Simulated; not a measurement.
# Au in Cu(100), 2x2: scattering by a point defect, part 2 of 3

How strong a scatterer is Au in Cu(100), 2x2, and does relaxation matter?

unnamed code; plane-wave DFT, PBE, PAW files; ballistic transport by layer matching (Landauer), zero bias; PAW set soft_1 (the session's first sound run).

So far, resistivity per at.% scaled from this dense plane, with the factor 3/4 for isotropic scattering (µΩ cm): step 3 (resistance at ideal sites) 0.348.

### Step 4. Relaxing the neighbours

The neighbours of the defect are let go while the lead's layers stay on their sites, since a lead must repeat to 0.01 Å.

This step: plane-wave DFT, PBE, PAW files; relaxation with the lead's layers held; PAW set soft_1.

File input.yaml:

```yaml
crystal:
  lattice:
    - [5.1123254594, 0.0, 0.0]
    - [0.0, 5.1123254594, 0.0]
    - [0.0, 0.0, 25.30472]
  atoms:
    - { symbol: Cu, position: [0.0, 0.0, 0.0357142857] }
    - { symbol: Cu, position: [0.0, 0.5, 0.0357142857] }
    - { symbol: Cu, position: [0.5, 0.0, 0.0357142857] }
    - { symbol: Cu, position: [0.5, 0.5, 0.0357142857] }
    - { symbol: Cu, position: [0.25, 0.25, 0.1071428571] }
    - { symbol: Cu, position: [0.25, 0.75, 0.1071428571] }
    - { symbol: Cu, position: [0.75, 0.25, 0.1071428571] }
    - { symbol: Cu, position: [0.75, 0.75, 0.1071428571] }
    - { symbol: Cu, position: [0.0, 0.0, 0.1785714286] }
    - { symbol: Cu, position: [0.0, 0.5, 0.1785714286] }
    - { symbol: Cu, position: [0.5, 0.0, 0.1785714286] }
    - { symbol: Cu, position: [0.5, 0.5, 0.1785714286] }
    - { symbol: Cu, position: [0.25, 0.25, 0.25] }
    - { symbol: Cu, position: [0.25, 0.75, 0.25] }
    - { symbol: Cu, position: [0.75, 0.25, 0.25] }
    - { symbol: Cu, position: [0.75, 0.75, 0.25] }
    - { symbol: Cu, position: [0.0, 0.0, 0.3214285714] }
    - { symbol: Cu, position: [0.0, 0.5, 0.3214285714] }
    - { symbol: Cu, position: [0.5, 0.0, 0.3214285714] }
    - { symbol: Cu, position: [0.5, 0.5, 0.3214285714] }
    - { symbol: Cu, position: [0.25, 0.25, 0.3928571429] }
    - { symbol: Cu, position: [0.25, 0.75, 0.3928571429] }
    - { symbol: Cu, position: [0.75, 0.25, 0.3928571429] }
    - { symbol: Cu, position: [0.75, 0.75, 0.3928571429] }
    - { symbol: Cu, position: [0.0, 0.0, 0.4642857143] }
    - { symbol: Cu, position: [0.0, 0.5, 0.4642857143] }
    - { symbol: Cu, position: [0.5, 0.0, 0.4642857143] }
    - { symbol: Cu, position: [0.5, 0.5, 0.4642857143] }
    - { symbol: Au, position: [0.25, 0.25, 0.5357142857] }
    - { symbol: Cu, position: [0.25, 0.75, 0.5357142857] }
    - { symbol: Cu, position: [0.75, 0.25, 0.5357142857] }
    - { symbol: Cu, position: [0.75, 0.75, 0.5357142857] }
    - { symbol: Cu, position: [0.0, 0.0, 0.6071428571] }
    - { symbol: Cu, position: [0.0, 0.5, 0.6071428571] }
    - { symbol: Cu, position: [0.5, 0.0, 0.6071428571] }
    - { symbol: Cu, position: [0.5, 0.5, 0.6071428571] }
    - { symbol: Cu, position: [0.25, 0.25, 0.6785714286] }
    - { symbol: Cu, position: [0.25, 0.75, 0.6785714286] }
    - { symbol: Cu, position: [0.75, 0.25, 0.6785714286] }
    - { symbol: Cu, position: [0.75, 0.75, 0.6785714286] }
    - { symbol: Cu, position: [0.0, 0.0, 0.75] }
    - { symbol: Cu, position: [0.0, 0.5, 0.75] }
    - { symbol: Cu, position: [0.5, 0.0, 0.75] }
    - { symbol: Cu, position: [0.5, 0.5, 0.75] }
    - { symbol: Cu, position: [0.25, 0.25, 0.8214285714] }
    - { symbol: Cu, position: [0.25, 0.75, 0.8214285714] }
    - { symbol: Cu, position: [0.75, 0.25, 0.8214285714] }
    - { symbol: Cu, position: [0.75, 0.75, 0.8214285714] }
    - { symbol: Cu, position: [0.0, 0.0, 0.8928571429] }
    - { symbol: Cu, position: [0.0, 0.5, 0.8928571429] }
    - { symbol: Cu, position: [0.5, 0.0, 0.8928571429] }
    - { symbol: Cu, position: [0.5, 0.5, 0.8928571429] }
    - { symbol: Cu, position: [0.25, 0.25, 0.9642857143] }
    - { symbol: Cu, position: [0.25, 0.75, 0.9642857143] }
    - { symbol: Cu, position: [0.75, 0.25, 0.9642857143] }
    - { symbol: Cu, position: [0.75, 0.75, 0.9642857143] }
kpoints:
  mp_grid: { grid: [4, 4, 1] }
hamiltonian:
  xc: pbe
  pseudopotentials: { kind: paw, paw: { folder: soft_1 } }
scf:
  occupations: { method: fermi_dirac, width: 0.1 }
relax:
  f_tol: 0.03
  max_steps: 40
  constraints:
    - { sites: [0, 1, 2, 3, 4, 5, 6, 7, 8, 9, 10, 11, 12, 13, 14, 15, 40, 41, 42, 43, 44, 45, 46, 47, 48, 49, 50, 51, 52, 53, 54, 55] }
```

Command:

```
$ dft run input.yaml --threads 4 --pin off --max-ram 15360MiB --backend cpu --events-out ev --progress --plain --runs-dir out
```

Numbers of over 12 decimals in the logs are rounded to 6 here.

The log of the run:

```text
Warning: crystal.symmetry: narrowed to the stabiliser of the relax constraints — unitary ops 16 → 8; lowered at sites 16, 17, 18, 19, 40, 41, 42, 43 (the operations that carried what is held of a site onto what its image site leaves free; the constrained walk keeps no symmetry that its constraints do not admit)
[...]
Crystal: 56 atoms, lattice volume = 661.361 Å³
Basis set: ecut = 420 eV, 12885 PW (Γ), exchange–correlation on 72×72×360 points (8 copies of the dense FFT grid, shifted against one another)
Bands: 639, of which v1, the nominal top of the filled ones, is band 532 counted from 1 (531 counted from 0)
Symmetry: 8 space group operations
k-points: 6 of 16
[...]
SCF iter   1: F=—  HF=-377594.717602 eV  |F-HF|=—  |Δ(HF+E_count)|=         —  Δρ=2.63e-1  dr2=6.69e2  ethr=3.10e-3  ⟨swp⟩=4.7  Hψ=11285  notcnv=0  defer=13
[...]
SCF iter  13: F=-377535.753966 eV  HF=-377535.753988 eV  |F-HF|=2.29e-5  |Δ(HF+E_count)|=   4.57e-6  Δρ=4.48e-5  dr2=2.17e-5  ethr=2.11e-9  ⟨swp⟩=2.0  Hψ=11806  notcnv=0
SCF 1 converged in 13 iterations: F = -377535.753966 eV  dr2 = 2.17e-5
[...]
relax step   1: F+E_penalty+E_count = -377535.75396562 eV  Δ(F+E_penalty+E_count) = +0.000e0 eV  max|allowed force component| = 4.816e-1 eV/Å  Δτ_max = 0.0000 Å  (13 SCF iters, dr2 threshold 2.25e-5 eV, accepted)
[...]
iter 1 solved again at ethr=1.99e-5 eV; its pass at ethr=3.10e-3 eV (dr2=2.11e-1 eV) is discarded
[...]
SCF iter   7: F=-377535.900301 eV  HF=-377535.900315 eV  |F-HF|=1.41e-5  |Δ(HF+E_count)|=   1.30e-6  Δρ=3.95e-5  dr2=1.12e-5  ethr=1.36e-9  ⟨swp⟩=3.0  Hψ=10244  notcnv=0
SCF 2 converged in 7 iterations: F = -377535.900301 eV  dr2 = 1.12e-5
relax step   2: F+E_penalty+E_count = -377535.90030071 eV  Δ(F+E_penalty+E_count) = -1.463e-1 eV  max|allowed force component| = 2.360e-1 eV/Å  Δτ_max = 0.0450 Å  (7 SCF iters, dr2 threshold 1.45e-5 eV, accepted)
SCF iter   1: F=—  HF=-377535.970703 eV  |F-HF|=—  |Δ(HF+E_count)|=         —  Δρ=4.02e-3  dr2=2.19e-1  ethr=1.23e-4  ⟨swp⟩=5.0  Hψ=7792  notcnv=0  defer=470
[...]
SCF iter   9: F=-377535.949412 eV  HF=-377535.949413 eV  |F-HF|=9.54e-7  |Δ(HF+E_count)|=   7.66e-7  Δρ=4.96e-6  dr2=1.02e-6  ethr=3.27e-10  ⟨swp⟩=3.0  Hψ=10257  notcnv=0
SCF 3 converged in 9 iterations: F = -377535.949412 eV  dr2 = 1.02e-6
relax step   3: F+E_penalty+E_count = -377535.94941229 eV  Δ(F+E_penalty+E_count) = -4.911e-2 eV  max|allowed force component| = 1.424e-2 eV/Å  Δτ_max = 0.0449 Å  (9 SCF iters, dr2 threshold 3.48e-6 eV, accepted)
[...]
SCF iter   6: F=-377535.949413 eV  HF=-377535.949413 eV  |F-HF|=1.80e-9  |Δ(HF+E_count)|=  4.07e-10  Δρ=3.68e-7  dr2=1.83e-9  ethr=1.00e-12  ⟨swp⟩=1.0  Hψ=7898  notcnv=0
SCF 4 converged in 6 iterations: F = -377535.949413 eV  dr2 = 1.83e-9
relax step   4: F+E_penalty+E_count = -377535.94941322 eV  Δ(F+E_penalty+E_count) = -9.344e-7 eV  max|allowed force component| = 1.425e-2 eV/Å  Δτ_max = 0.0000 Å  (6 SCF iters, accepted)
SCF converged after 6 iterations
Free energy (F): -377535.949413 eV
[...]
Internal energy: -377535.236759 eV  (E = F + TS)
E sigma→0 (E₀):  -377535.593086 eV
Entropy (-TS):   -0.712654 eV (-12.726 meV/atom)
Fermi energy:    16.690558 eV
[...]
--- Forces (eV/Å), atoms counted from 1 ---
  atom   1  Cu    -0.00058908    -0.00058908    -0.00026751
  atom   2  Cu    -0.00058908     0.00058908    -0.00026751
  atom   3  Cu     0.00058908    -0.00058908    -0.00026751
  atom   4  Cu     0.00058908     0.00058908    -0.00026751
  atom   5  Cu    -0.00000000     0.00000000     0.00568631
  atom   6  Cu    -0.00000000     0.00000000    -0.00159386
  atom   7  Cu     0.00000000     0.00000000    -0.00159386
  atom   8  Cu     0.00000000     0.00000000     0.00041740
  atom   9  Cu     0.00059718     0.00059718    -0.00431439
  atom  10  Cu     0.00059718    -0.00059718    -0.00431439
  atom  11  Cu    -0.00059718     0.00059718    -0.00431439
  atom  12  Cu    -0.00059718    -0.00059718    -0.00431439
  atom  13  Cu     0.00000000     0.00000000    -0.11750518
  atom  14  Cu    -0.00000000     0.00000000    -0.12244442
  atom  15  Cu    -0.00000000     0.00000000    -0.12244442
  atom  16  Cu     0.00000000     0.00000000    -0.10096283
  atom  17  Cu     0.00250027     0.00250027    -0.00144867
  atom  18  Cu     0.00250027    -0.00250027    -0.00144867
  atom  19  Cu    -0.00250027     0.00250027    -0.00144867
  atom  20  Cu    -0.00250027    -0.00250027    -0.00144867
  atom  21  Cu     0.00000000     0.00000000     0.01425290
  atom  22  Cu     0.00000000     0.00000000     0.00041713
  atom  23  Cu    -0.00000000     0.00000000     0.00041713
  atom  24  Cu    -0.00000000     0.00000000    -0.01163659
  atom  25  Cu    -0.00620954    -0.00620954    -0.00903125
  atom  26  Cu    -0.00620954     0.00620954    -0.00903125
  atom  27  Cu     0.00620954    -0.00620954    -0.00903125
  atom  28  Cu     0.00620954     0.00620954    -0.00903125
  atom  29  Au     0.00000000     0.00000000     0.00091540
  atom  30  Cu     0.00000000     0.00000000     0.00005326
  atom  31  Cu     0.00000000     0.00000000     0.00005326
  atom  32  Cu     0.00000000     0.00000000    -0.00001189
  atom  33  Cu    -0.00582429    -0.00582429     0.00854791
  atom  34  Cu    -0.00582429     0.00582429     0.00854791
  atom  35  Cu     0.00582429    -0.00582429     0.00854791
  atom  36  Cu     0.00582429     0.00582429     0.00854791
  atom  37  Cu    -0.00000000     0.00000000    -0.01167163
  atom  38  Cu     0.00000000     0.00000000     0.00011893
  atom  39  Cu     0.00000000     0.00000000     0.00011893
  atom  40  Cu     0.00000000     0.00000000     0.01019860
[...]
atom  45  Cu     0.00000000     0.00000000    -0.00134417
  atom  46  Cu     0.00000000     0.00000000     0.01005736
  atom  47  Cu     0.00000000     0.00000000     0.01005736
  atom  48  Cu     0.00000000     0.00000000    -0.00493411
  atom  49  Cu     0.00062235     0.00062235    -0.00065426
  atom  50  Cu     0.00062235    -0.00062235    -0.00065426
  atom  51  Cu    -0.00062235     0.00062235    -0.00065426
  atom  52  Cu    -0.00062235    -0.00062235    -0.00065426
  atom  53  Cu    -0.00000000     0.00000000    -0.00544773
  atom  54  Cu    -0.00000000     0.00000000     0.00174076
  atom  55  Cu    -0.00000000     0.00000000     0.00174076
  atom  56  Cu     0.00000000     0.00000000    -0.00033008
  max |Σ_I F_I| component: 2.23e-5 eV/Å
--- Relaxed structure (4 steps of the walk, 4 accepted, 0 SCFs on fresh bases) ---
  F+E_penalty+E_count = -377535.94941322 eV   max|allowed force component| = 1.425e-2 eV/Å
  atoms:
    - { symbol: Cu, position: [0.0, 0.0, 0.035714] }
    - { symbol: Cu, position: [0.0, 0.500000, 0.035714] }
    - { symbol: Cu, position: [0.500000, 0.0, 0.035714] }
    - { symbol: Cu, position: [0.500000, 0.500000, 0.035714] }
    - { symbol: Cu, position: [0.250000, 0.250000, 0.107143] }
    - { symbol: Cu, position: [0.250000, 0.750000, 0.107143] }
    - { symbol: Cu, position: [0.750000, 0.250000, 0.107143] }
    - { symbol: Cu, position: [0.750000, 0.750000, 0.107143] }
    - { symbol: Cu, position: [0.0, 0.0, 0.178571] }
    - { symbol: Cu, position: [0.0, 0.500000, 0.178571] }
    - { symbol: Cu, position: [0.500000, 0.0, 0.178571] }
    - { symbol: Cu, position: [0.500000, 0.500000, 0.178571] }
    - { symbol: Cu, position: [0.250000, 0.250000, 0.250000] }
    - { symbol: Cu, position: [0.250000, 0.750000, 0.250000] }
    - { symbol: Cu, position: [0.750000, 0.250000, 0.250000] }
    - { symbol: Cu, position: [0.750000, 0.750000, 0.250000] }
    - { symbol: Cu, position: [0.00020385, 0.00020385, 0.320263] }
    - { symbol: Cu, position: [0.00020385, 0.499796, 0.320263] }
    - { symbol: Cu, position: [0.499796, 0.00020385, 0.320263] }
    - { symbol: Cu, position: [0.499796, 0.499796, 0.320263] }
    - { symbol: Cu, position: [0.250000, 0.250000, 0.390994] }
    - { symbol: Cu, position: [0.250000, 0.750000, 0.390537] }
    - { symbol: Cu, position: [0.750000, 0.250000, 0.390537] }
    - { symbol: Cu, position: [0.750000, 0.750000, 0.390273] }
    - { symbol: Cu, position: [-0.00442499, -0.00442499, 0.460965] }
    - { symbol: Cu, position: [-0.00442499, 0.504425, 0.460965] }
    - { symbol: Cu, position: [0.504425, -0.00442499, 0.460965] }
    - { symbol: Cu, position: [0.504425, 0.504425, 0.460965] }
    - { symbol: Au, position: [0.250000, 0.250000, 0.535150] }
    - { symbol: Cu, position: [0.250000, 0.750000, 0.535156] }
    - { symbol: Cu, position: [0.750000, 0.250000, 0.535156] }
    - { symbol: Cu, position: [0.750000, 0.750000, 0.535157] }
    - { symbol: Cu, position: [-0.00440836, -0.00440836, 0.609343] }
    - { symbol: Cu, position: [-0.00440836, 0.504408, 0.609343] }
    - { symbol: Cu, position: [0.504408, -0.00440836, 0.609343] }
    - { symbol: Cu, position: [0.504408, 0.504408, 0.609343] }
    - { symbol: Cu, position: [0.250000, 0.250000, 0.679340] }
    - { symbol: Cu, position: [0.250000, 0.750000, 0.679770] }
    - { symbol: Cu, position: [0.750000, 0.250000, 0.679770] }
    - { symbol: Cu, position: [0.750000, 0.750000, 0.680009] }
    - { symbol: Cu, position: [0.0, 0.0, 0.750000] }
[...]
- { symbol: Cu, position: [0.250000, 0.250000, 0.821429] }
    - { symbol: Cu, position: [0.250000, 0.750000, 0.821429] }
    - { symbol: Cu, position: [0.750000, 0.250000, 0.821429] }
    - { symbol: Cu, position: [0.750000, 0.750000, 0.821429] }
    - { symbol: Cu, position: [0.0, 0.0, 0.892857] }
    - { symbol: Cu, position: [0.0, 0.500000, 0.892857] }
    - { symbol: Cu, position: [0.500000, 0.0, 0.892857] }
    - { symbol: Cu, position: [0.500000, 0.500000, 0.892857] }
    - { symbol: Cu, position: [0.250000, 0.250000, 0.964286] }
    - { symbol: Cu, position: [0.250000, 0.750000, 0.964286] }
    - { symbol: Cu, position: [0.750000, 0.250000, 0.964286] }
    - { symbol: Cu, position: [0.750000, 0.750000, 0.964286] }
```

Wall time 2.8 min (4 threads of Intel Xeon 6975P-C (Granite Rapids), shared host); peak memory 6.9 GiB.

Step by step:

| step | energy less that of the first step (eV) | largest force component (eV/Å) |
| --- | --- | --- |
| 1 | 0.0000 | 0.4816 |
| 2 | -0.1463 | 0.2360 |
| 3 | -0.1954 | 0.0142 |
| 4 | -0.1954 | 0.0143 |

The atoms that moved most (Å):

| atom | dx | dy | dz | length |
| --- | --- | --- | --- | --- |
| Cu28 | 0.023 | 0.023 | -0.084 | 0.090 |
| Cu26 | -0.023 | 0.023 | -0.084 | 0.090 |
| Cu27 | 0.023 | -0.023 | -0.084 | 0.090 |
| Cu25 | -0.023 | -0.023 | -0.084 | 0.090 |
| Cu24 | 0.000 | 0.000 | -0.065 | 0.065 |
| Cu33 | -0.023 | -0.023 | 0.056 | 0.064 |
| Cu34 | -0.023 | 0.023 | 0.056 | 0.064 |
| Cu35 | 0.023 | -0.023 | 0.056 | 0.064 |

This step gave:

| Item | Value |
| --- | --- |
| free energy | -377535.9494 eV |
| energy at zero smearing | -377535.5931 eV |

The largest force component on a free atom ends at 0.014 eV/Å, under the tolerance of 0.03, after 4 steps.

(Continued in part 3 of 3.)

[Logs are printed without paths, hosts, clocks, repeated set-up lines and the standing remarks that a program may print on its own settings, such as how far it seeks lower states.]

[Hosts, paths, dates, database ids (printed as entryN), source tags and the programs' standing remarks are cut or masked in the printed files.]
